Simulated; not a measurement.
**Cl-SiSi-Cl chair monolayer in a perpendicular field**

What dipole does a perpendicular field induce in the Cl-SiSi-Cl chair monolayer, and does the gap follow? A positive field points along +c.

Main program and level: unnamed code; plane-wave DFT, PBE-D3(BJ), built-in PAW (set soft_1); PAW set soft_1.

### Step 1. Starting point

The cell holds 4 atoms: 2 Cl and 2 Si. Cell: a = 3.663 Å, b = 3.663 Å, c = 41.000 Å, α = 90.0°, β = 90.0°, γ = 120.0°. Vacuum lies along c.

### Step 2. Relaxation

The starting cell is a guess, so the in-plane lattice and the atoms are relaxed first, with the slab cut off from its images along the normal.

File input.yaml:

```yaml
crystal:
  lattice:
    - [3.663, 0.0, 0.0]
    - [-1.8315, 3.1722510541, 0.0]
    - [0.0, 0.0, 41.0000000012]
  atoms:
    - { symbol: Cl, position: [0.6666666667, 0.3333333333, 0.4390243902] }
    - { symbol: Si, position: [0.6666666667, 0.3333333333, 0.4909756098] }
    - { symbol: Si, position: [0.3333333333, 0.6666666667, 0.5090243902] }
    - { symbol: Cl, position: [0.3333333333, 0.6666666667, 0.5609756098] }
  periodic: [true, true, false]
kpoints:
  mp_grid: { grid: [12, 12, 1] }
hamiltonian:
  xc: pbe
  dispersion: d3bj
  pseudopotentials: { kind: paw, paw: { folder: soft_1 } }
scf:
  occupations: { method: fermi_dirac, width: 0.05 }
  convergence: { dr2_threshold: 1.0e-09 }
relax:
  f_tol: 0.004
  max_steps: 90
  cell: {}
output:
  write_potential: true
  write_density: true
  volumetric_format: npy
```

Launch:

```sh
dft run input.yaml --threads 2 --pin off --max-ram 3072MiB --backend cpu --events-out ev --progress --plain --runs-dir out
```

The runs that follow: single point, field 0; atoms held, field 0.1 V/Å; atoms held, field -0.1 V/Å; response, atoms held. Settings of the main run: cutoff 420 eV, 18×18×1 k-mesh, smearing width 0.02585 eV, 1 layers, stack Cl-SiSi-Cl chair monolayer, PAW set soft 1.

Before running: what should come out for the gap without field; and equivalent conductor thickness, atoms held?

The induced dipole equals that of a perfect conductor 5.63 Å thick, while the outer atoms lie 4.88 Å apart; an out-of-plane ε follows only once a thickness t is chosen, by 1 − 1/ε = 5.63 Å / t. The gap stays within 0.01 eV of 1.27 eV over the fields run, up to 0.1 V/Å in size. Semilocal functionals give gaps that are too small, and excitons are not included.

- gap without field: 1.27 eV
- ionisation energy, upper face: 5.79 eV
- electron affinity, upper face: 4.52 eV
- equivalent conductor thickness, atoms held: 5.63 Å

Wall times in the study that this comes from, which may hold more runs than are used here (PBE-D3(BJ), SiCl, 4 atoms, cutoff 420 eV), all on 2 threads of Arm Neoverse V1, shared host:

| run | k-mesh | runs | wall time |
| --- | --- | --- | --- |
| cell relaxation | 12×12×1 | 1 | 40 s |
| SCF, bands and DOS | 18×18×1 | 1 | 18 s |
| SCF and bands | 18×18×1 | 2 | 20 s each |

[Logs are printed without paths, hosts, clocks, repeated set-up lines and the standing remarks that a program may print on its own settings, such as how far it seeks lower states.]

[Hosts, paths, dates, database ids (printed as entryN), source tags and the programs' standing remarks are cut or masked in the printed files.]

[Maps of the electrostatic potential energy from the program leave out the sawtooth potential of an applied field or a dipole correction, so their vacuum need not be flat; planar profiles and work functions include it.]
